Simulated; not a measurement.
# SiTe (hypothetical, F-43m): thermal expansion from first principles, part 2 of 3

Aim: the lattice, expansion, heat capacity and bulk modulus of SiTe (hypothetical) as it warms. The crystal structure is hypothetical: it was made by swapping elements on a known structure type.

DFT PBEsol, scalar-relativistic, plane waves, PAW.

So far. Step 2 (Probe on a coarse mesh): The start is under -2.7 GPa at this level and looks like a metal on this mesh. Step 5 (Tight relaxation): The residual pressure is 6.0e-4 GPa, small enough for phonons.

### 7. The quasi-harmonic study, q-mesh 2×2×2

Thermal expansion follows from how the free energy of the vibrations (and of the electrons in a metal) changes with strain, so the program makes strained cells, their phonons and a fit in one run.

The input, input.yaml:

```yaml
crystal:
  lattice:
    - [0.0, 3.2152260102, 3.2152260102]
    - [3.2152260102, 0.0, 3.2152260102]
    - [3.2152260102, 3.2152260102, 0.0]
  atoms:
    - { symbol: Si, position: [0.0, 0.0, 0.0] }
    - { symbol: Te, position: [0.75, 0.75, 0.75] }
kpoints:
  mp_grid: { grid: [12, 12, 12] }
hamiltonian:
  xc: pbesol
scf:
  occupations: { method: methfessel_paxton, width: 0.15 }
output:
  eigenvalues: true
phonons:
  method: dfpt
  qmesh: [2, 2, 2]
  temperatures: { t_max: 800.0, t_step: 50 }
  thermal_expansion: {}
```

Run with:

```
$ dft run input.yaml --threads 4 --pin off --max-ram 8192MiB --backend cpu --events-out ev --progress --plain --runs-dir out
```

Numbers of over 12 decimals in the logs are rounded to 6 here.

The program printed:

```text
Warning: phonons: the dynamical matrix that this run interpolates holds no multipole term above the dipole-dipole one, and a site of this crystal is no centre of inversion, so its interpolated transverse optical and acoustic branches and sound speeds can stay off near Gamma, and the density of states and the thermodynamics with them. What a run solves at a wave vector of phonons.qpoints, Gamma apart, where the deck admits one, is free of this, and under fd what a larger phonons.supercell samples
The last accepted step is kept in <dir> (removed where the run ends without a failure and the disk answers)
Engine: dft, x86_64-unknown-linux-gnu
Pseudopotentials: kind: paw
Pseudopotential: Si, paw, valence charge 4, recommended cutoff 420 eV (normal), Si.paw
Pseudopotential: Te, paw, valence charge 16, recommended cutoff 420 eV (normal), Te.paw
Functional definition: PBEsol
  exchange = pbesol_x
  correlation = pbesol_c
Crystal: 2 atoms, lattice volume = 66.476 Å³
Basis set: ecut = 487.2 eV, 1639 PW (Γ), exchange–correlation on 72×72×72 points (8 copies of the dense FFT grid, shifted against one another)
Bands: 14, of which v1, the nominal top of the filled ones, is band 10 counted from 1 (9 counted from 0)
Symmetry: 24 space group operations
Space group: F-43m (ITA 216), of the structure as read, at distance tolerance 4.1e-5 Å
k-points: 72 of 1728 (time reversal used)
Non-local potential: Si, projectors of the file, l = 0: 2, l = 1: 2, l = 2: 2
Non-local potential: Te, projectors of the file, l = 0: 2, l = 1: 2, l = 2: 2, l = 3: 2
PAW form: soft (Blöchl's): semilocal exchange-correlation on the pseudo side does not see the compensation charge
PAW frozen core: Si, regenerated for the run's functional, and the local potential with it (the file was generated under x = pbe(κ = 0.804, μ = 0.219515), c = pbe(β = 0.066725))
PAW frozen core: Te, regenerated for the run's functional, and the local potential with it (the file was generated under x = pbe(κ = 0.804, μ = 0.219515), c = pbe(β = 0.066725))
PAW one-centre angular grid: Si, 110 points (default); XC on 64 Gauss nodes
PAW one-centre angular grid: Te, 590 points (default); XC on 64 Gauss nodes
Initial density: superposition of atomic densities (neutral atoms: chi_scale 0, normalization atom), corrected by the library's trained network
Initial wavefunctions: pseudopotential atomic-orbital guess
Functional: x = pbesol(κ = 0.804, μ = 0.123457), c = pbesol(β = 0.046)
SCF iter   1: F=—  HF=-7521.814946 eV  |F-HF|=—  |Δ(HF+E_count)|=         —  Δρ=4.10e-3  dr2=2.42e-2  ethr=1.77e-3  ⟨swp⟩=6.0  Hψ=6293  notcnv=0
[...]
E_kinetic    = 217.002226
  E_local      = -1660.178111  (includes V_loc(G=0)·N_el)
  E_nonlocal   = -281.058023
  E_hartree    = 972.182389
  E_xc         = -176.545976
  E_vxc        = -148.782016  (∫ρ·V_xc dr)
  E_paw        = -5082.397002  (= ΣΔE_a)
  E_vpaw       = -381.433053  (= ΣTr[D̂ρ^β])
  E_aug_tail   = -0.000023  (compensation charges beyond the density's cutoff)
  E_ewald      = -1511.218619
  E_core_change = 0.406376  (= ΣΔE_core)
  E_smearing   = -0.001150  (= −TS)
  E_closure    = 0.000000  (closes the sum)
  Σ components = -7521.807912   (vs F -7521.807912, Δ=0.00e0)
--- Forces (eV/Å), atoms counted from 1 ---
  atom   1  Si     0.00000000    -0.00000000    -0.00000000
  atom   2  Te    -0.00000000     0.00000000    -0.00000000
  max |Σ_I F_I| component: 1.17e-15 eV/Å
--- Stress (GPa, compression-positive) ---
       -0.001041      -0.000000      -0.000000
        0.000000      -0.001041       0.000000
       -0.000000       0.000000      -0.001041
  P = ⅓ Tr σ = -0.0010 GPa (-0.010 kbar)
--- Band table (eV; the first three rows and the last of 72) ---
  k-point 0: bands = [... 6 lower, 1.7502, 3.4676, 3.4676, 3.4676, 6.5098, 6.5098, 6.5098, 10.2647]
  k-point 1: bands = [... 6 lower, 1.3106, 3.4001, 3.4001, 3.7243, 6.6180, 6.6180, 6.6181, 10.5344]
  k-point 2: bands = [... 6 lower, 0.4762, 3.2361, 3.2361, 3.9773, 6.8808, 6.8808, 7.0684, 11.1652]
  k-point 71: bands = [... 6 lower, -2.2075, 1.3636, 1.5472, 6.6068, 7.3380, 8.1919, 8.6361, 12.0477]
── thermal expansion: 3 new cells, 3 in all ──
thermal expansion: relaxation of cell 2
thermal expansion: relaxation of cell 3
── thermal expansion: 2 new cells, 5 in all ──
thermal expansion: relaxation of cell 4
thermal expansion: lower-state search of cell 4
thermal expansion: electrons of cell 4
thermal expansion: phonons of cell 4
WARN: thermal expansion, phonons of cell 4: eigensolver did not converge (k=3): 1 band(s) unlocked after 20 sweeps at ethr=1.00e-12 eV (lowest unlocked band 13, counted from 0; max residual 3.09e-6 eV among the unlocked bands, 3.09e-6 eV over every band)
WARN: thermal expansion: eigensolver_not_converged in the phonons of 1 cell: 4
WARN: thermal expansion: vibrations_at_or_below_zero in the phonons of 1 cell: 4
this run last wrote the structure of step 1 to <dir>
--- Relaxed structure (1 steps of the walk, 1 accepted, 0 SCFs on fresh bases) ---
  F+E_penalty+E_count = -7521.80791208 eV   max|allowed force component| = 7.494e-16 eV/Å
  atoms:
    - { symbol: Si, position: [0.0, 0.0, 0.0] }
    - { symbol: Te, position: [0.750000, 0.750000, 0.750000] }
--- Thermal expansion: 5 cells in 2 rounds, 0 GPa ---
  no lower state was reached at cell 4; its state was not examined: fill_not_monotonic
  not told: vibrations stand at or below zero in cell 4 (1.750 modes a cell, the lowest at -48.2 cm⁻¹): the crystal is at no minimum there, or its k-points are too few: type the crystal that it becomes, another pressure, or a denser kpoints.mp_grid, in a new run
  eigensolver_not_converged in the phonons of 1 cell: 4
  vibrations_at_or_below_zero in the phonons of 1 cell: 4
Error: vibrations stand at or below zero in cell 4 (1.750 modes a cell, the lowest at -48.2 cm⁻¹): the crystal is at no minimum there, or its k-points are too few: type the crystal that it becomes, another pressure, or a denser kpoints.mp_grid, in a new run
[key lines of the parts left out:]
SCF converged after 8 iterations
Free energy (F): -7521.807912 eV
Fermi energy:    5.991347 eV
```

Elapsed: 1.9 min, on 4 threads of AMD EPYC 7R43, shared host; peak memory 1.5 GiB.

The run ended with an error.

The program's message: “vibrations stand at or below zero in cell 4 (1.750 modes a cell, the lowest at -48.2 cm⁻¹): the crystal is at no minimum there, or its k-points are too few: type the crystal that it becomes, another p …”

### 8. Phonons on strained cells, q-mesh 4×4×4

Thermal expansion follows from how the free energy of the vibrations (and of the electrons in a metal) changes with strain, so the program makes strained cells, their phonons and a fit in one run.

input.yaml, as its differences from that of step 7:

```diff
@@ -18,3 +18,3 @@
   method: dfpt
-  qmesh: [2, 2, 2]
+  qmesh: [4, 4, 4]
   temperatures: { t_max: 800.0, t_step: 50 }
```

The program printed:

```text
Warning: phonons: the dynamical matrix that this run interpolates holds no multipole term above the dipole-dipole one, and a site of this crystal is no centre of inversion, so its interpolated transverse optical and acoustic branches and sound speeds can stay off near Gamma, and the density of states and the thermodynamics with them. What a run solves at a wave vector of phonons.qpoints, Gamma apart, where the deck admits one, is free of this, and under fd what a larger phonons.supercell samples
The last accepted step is kept in <dir> (removed where the run ends without a failure and the disk answers)
Engine: dft, x86_64-unknown-linux-gnu
Pseudopotentials: kind: paw
Pseudopotential: Si, paw, valence charge 4, recommended cutoff 420 eV (normal), Si.paw
Pseudopotential: Te, paw, valence charge 16, recommended cutoff 420 eV (normal), Te.paw
Functional definition: PBEsol
  exchange = pbesol_x
  correlation = pbesol_c
Crystal: 2 atoms, lattice volume = 66.476 Å³
Basis set: ecut = 487.2 eV, 1639 PW (Γ), exchange–correlation on 72×72×72 points (8 copies of the dense FFT grid, shifted against one another)
Bands: 14, of which v1, the nominal top of the filled ones, is band 10 counted from 1 (9 counted from 0)
Symmetry: 24 space group operations
Space group: F-43m (ITA 216), of the structure as read, at distance tolerance 4.1e-5 Å
k-points: 72 of 1728 (time reversal used)
Non-local potential: Si, projectors of the file, l = 0: 2, l = 1: 2, l = 2: 2
Non-local potential: Te, projectors of the file, l = 0: 2, l = 1: 2, l = 2: 2, l = 3: 2
PAW form: soft (Blöchl's): semilocal exchange-correlation on the pseudo side does not see the compensation charge
PAW frozen core: Si, regenerated for the run's functional, and the local potential with it (the file was generated under x = pbe(κ = 0.804, μ = 0.219515), c = pbe(β = 0.066725))
PAW frozen core: Te, regenerated for the run's functional, and the local potential with it (the file was generated under x = pbe(κ = 0.804, μ = 0.219515), c = pbe(β = 0.066725))
PAW one-centre angular grid: Si, 110 points (default); XC on 64 Gauss nodes
PAW one-centre angular grid: Te, 590 points (default); XC on 64 Gauss nodes
Initial density: superposition of atomic densities (neutral atoms: chi_scale 0, normalization atom), corrected by the library's trained network
Initial wavefunctions: pseudopotential atomic-orbital guess
Functional: x = pbesol(κ = 0.804, μ = 0.123457), c = pbesol(β = 0.046)
SCF iter   1: F=—  HF=-7521.814946 eV  |F-HF|=—  |Δ(HF+E_count)|=         —  Δρ=4.10e-3  dr2=2.42e-2  ethr=1.77e-3  ⟨swp⟩=6.0  Hψ=6293  notcnv=0
[...]
E_kinetic    = 217.002226
  E_local      = -1660.178111  (includes V_loc(G=0)·N_el)
  E_nonlocal   = -281.058023
  E_hartree    = 972.182389
  E_xc         = -176.545976
  E_vxc        = -148.782016  (∫ρ·V_xc dr)
  E_paw        = -5082.397002  (= ΣΔE_a)
  E_vpaw       = -381.433053  (= ΣTr[D̂ρ^β])
  E_aug_tail   = -0.000023  (compensation charges beyond the density's cutoff)
  E_ewald      = -1511.218619
  E_core_change = 0.406376  (= ΣΔE_core)
  E_smearing   = -0.001150  (= −TS)
  E_closure    = 0.000000  (closes the sum)
  Σ components = -7521.807912   (vs F -7521.807912, Δ=0.00e0)
--- Forces (eV/Å), atoms counted from 1 ---
  atom   1  Si     0.00000000    -0.00000000    -0.00000000
  atom   2  Te    -0.00000000     0.00000000    -0.00000000
  max |Σ_I F_I| component: 1.17e-15 eV/Å
--- Stress (GPa, compression-positive) ---
       -0.001041      -0.000000      -0.000000
        0.000000      -0.001041       0.000000
       -0.000000       0.000000      -0.001041
  P = ⅓ Tr σ = -0.0010 GPa (-0.010 kbar)
--- Band table (eV; the first three rows and the last of 72) ---
  k-point 0: bands = [... 6 lower, 1.7502, 3.4676, 3.4676, 3.4676, 6.5098, 6.5098, 6.5098, 10.2647]
  k-point 1: bands = [... 6 lower, 1.3106, 3.4001, 3.4001, 3.7243, 6.6180, 6.6180, 6.6181, 10.5344]
  k-point 2: bands = [... 6 lower, 0.4762, 3.2361, 3.2361, 3.9773, 6.8808, 6.8808, 7.0684, 11.1652]
  k-point 71: bands = [... 6 lower, -2.2075, 1.3636, 1.5472, 6.6068, 7.3380, 8.1919, 8.6361, 12.0477]
── thermal expansion: 3 new cells, 3 in all ──
thermal expansion: relaxation of cell 2
thermal expansion: relaxation of cell 3
── thermal expansion: 2 new cells, 5 in all ──
thermal expansion: relaxation of cell 4
thermal expansion: lower-state search of cell 4
thermal expansion: electrons of cell 4
thermal expansion: phonons of cell 4
WARN: thermal expansion, phonons of cell 4: eigensolver did not converge (k=3): 1 band(s) unlocked after 20 sweeps at ethr=1.00e-12 eV (lowest unlocked band 13, counted from 0; max residual 3.09e-6 eV among the unlocked bands, 3.09e-6 eV over every band)
WARN: thermal expansion: eigensolver_not_converged in the phonons of 1 cell: 4
WARN: thermal expansion: vibrations_at_or_below_zero in the phonons of 1 cell: 4
this run last wrote the structure of step 1 to <dir>
--- Relaxed structure (1 steps of the walk, 1 accepted, 0 SCFs on fresh bases) ---
  F+E_penalty+E_count = -7521.80791208 eV   max|allowed force component| = 7.494e-16 eV/Å
  atoms:
    - { symbol: Si, position: [0.0, 0.0, 0.0] }
    - { symbol: Te, position: [0.750000, 0.750000, 0.750000] }
--- Thermal expansion: 5 cells in 2 rounds, 0 GPa ---
  no lower state was reached at cell 4; its state was not examined: fill_not_monotonic
  not told: vibrations stand at or below zero in cell 4 (1.969 modes a cell, the lowest at -67.3 cm⁻¹): the crystal is at no minimum there, or its k-points are too few: type the crystal that it becomes, another pressure, or a denser kpoints.mp_grid, in a new run
  eigensolver_not_converged in the phonons of 1 cell: 4
  vibrations_at_or_below_zero in the phonons of 1 cell: 4
Error: vibrations stand at or below zero in cell 4 (1.969 modes a cell, the lowest at -67.3 cm⁻¹): the crystal is at no minimum there, or its k-points are too few: type the crystal that it becomes, another pressure, or a denser kpoints.mp_grid, in a new run
[key lines of the parts left out:]
SCF converged after 8 iterations
Free energy (F): -7521.807912 eV
Fermi energy:    5.991347 eV
```

Elapsed: 9.2 min, on 4 threads; peak memory 4.2 GiB.

The run ended with an error.

The program's message: “vibrations stand at or below zero in cell 4 (1.969 modes a cell, the lowest at -67.3 cm⁻¹): the crystal is at no minimum there, or its k-points are too few: type the crystal that it becomes, another p …”

(Continued in part 3 of 3.)

[Logs are printed without paths, hosts, clocks, repeated set-up lines and the standing remarks that a program may print on its own settings, such as how far it seeks lower states.]

[Hosts, paths, dates, database ids (printed as entryN), source tags and the programs' standing remarks are cut or masked in the printed files.]

[A step with changed settings may run another functional than the one named; its input shows which.]
